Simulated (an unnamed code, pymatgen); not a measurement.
# SrNiS3: calculated diffraction lines

Space group Pm-3m (no. 221), a = 4.6059 Å.

| site | atom | x | y | z |
| --- | --- | --- | --- | --- |
| 1a | Sr | 0 | 0 | 0 |
| 1b | Ni | 1/2 | 1/2 | 1/2 |
| 3c | S | 1/2 | 0 | 1/2 |

A made-up structure: cell and coordinates come from a PBE relaxation of a made-up starting structure.

Predict the lines for Mo Kα (mean) X-rays, λ = 0.71073 Å, 2° to 40° (all lines), with isotropic B of 1.1 Å² (Sr), 1.03 Å² (Ni) and 1.57 Å² (S).

```
2θ (°)   d (Å)      I       hkl
 8.850  4.6059    1.5       100
12.528  3.2569  100.0       110
15.359  2.6592   39.1       111
17.753  2.3029   82.7       200
19.869  2.0598    0.2       210
21.788  1.8804   43.5       211
25.210  1.6284   52.0       220
26.766  1.5353    0.0  221, 300
28.244  1.4565   18.3       310
29.653  1.3887   12.8       311
31.004  1.3296   16.1       222
32.304  1.2774    0.0       320
33.558  1.2310   18.9       321
35.952  1.1515    6.6       400
38.215  1.0856    8.2  411, 330
39.304  1.0567    4.2       331
```

The strongest lines are 110 at 12.53°, 200 at 17.75° and 220 at 25.21°. Calculated with pymatgen: kinematic powder X-ray diffraction, neutral independent atoms without anomalous dispersion, Lorentz-polarisation factor of an unpolarised beam without monochromator.

Intensity goes as |F|² × multiplicity × Lorentz-polarisation factor, with F = Σ f exp(−B s²) × Σ exp 2πi(hx + ky + lz) over the elements, s = sin θ/λ (f in electrons):

| hkl | s (Å⁻¹) | Sr: f·T × phase sum | Ni: f·T × phase sum | S: f·T × phase sum | abs F | m | LP | I |
| --- | --- | --- | --- | --- | --- | --- | --- | --- |
| 110 | 0.154 | 31.23 × (1.00) | 23.28 × (1.00) | 12.02 × (-1.00) | 42.5 | 12 | 165.0 | 100.0 |
| 200 | 0.217 | 27.71 × (1.00) | 20.53 × (1.00) | 9.92 × (3.00) | 78.0 | 6 | 81.1 | 82.7 |
| 111 | 0.188 | 29.33 × (1.00) | 21.79 × (-1.00) | 10.83 × (3.00) | 40.0 | 8 | 109.0 | 39.1 |

For 110, |F| is 47 % of what all atoms in phase would give; for 111 it is 48 %.

Predict the lines for neutrons of λ = 1.622 Å, 0° to 80° (lines of intensity 0.5 or more), with no thermal factor.

```csv
2θ (°),d (Å),I,hkl
20.283,4.6059,17.6,100
28.838,3.2569,100.0,110
35.514,2.6592,6.0,111
41.239,2.3030,82.6,200
46.373,2.0598,15.1,210
51.100,1.8804,71.6,211
59.739,1.6284,89.2,220
63.773,1.5353,11.4,"221, 300"
67.671,1.4565,46.6,310
71.463,1.3887,5.7,311
75.172,1.3296,43.4,222
78.819,1.2774,6.9,320
```

The strongest lines are 110 at 28.84°, 220 at 59.74° and 200 at 41.24°. Calculated with pymatgen: kinematic powder neutron diffraction, constant wavelength, bound coherent scattering lengths of natural elements, Lorentz factor 1/(sin² θ cos θ), nuclear scattering alone.

Scattering powers: Sr Z = 38, b = 7.02 fm, Ni Z = 28, b = 10.3 fm and S Z = 16, b = 2.847 fm.

What the underlying runs cost (SrNiS3), all on 4 threads of Arm Neoverse V1, shared host:

| program | run | level | atoms | k-mesh | cutoff | wall time |
| --- | --- | --- | --- | --- | --- | --- |
| pymatgen | X-ray powder pattern | – | – | – | – | 1.6 s |
| pymatgen | neutron powder pattern | – | – | – | – | 1.4 s |
| unnamed code | cell relaxation | PBE, spin-polarised | 5 | 6×6×6 | 420 eV | 6.7 s |

[Logs are printed without paths, hosts, clocks, repeated set-up lines and the standing remarks that a program may print on its own settings, such as how far it seeks lower states.]

[A formula made up here can match a known compound.]
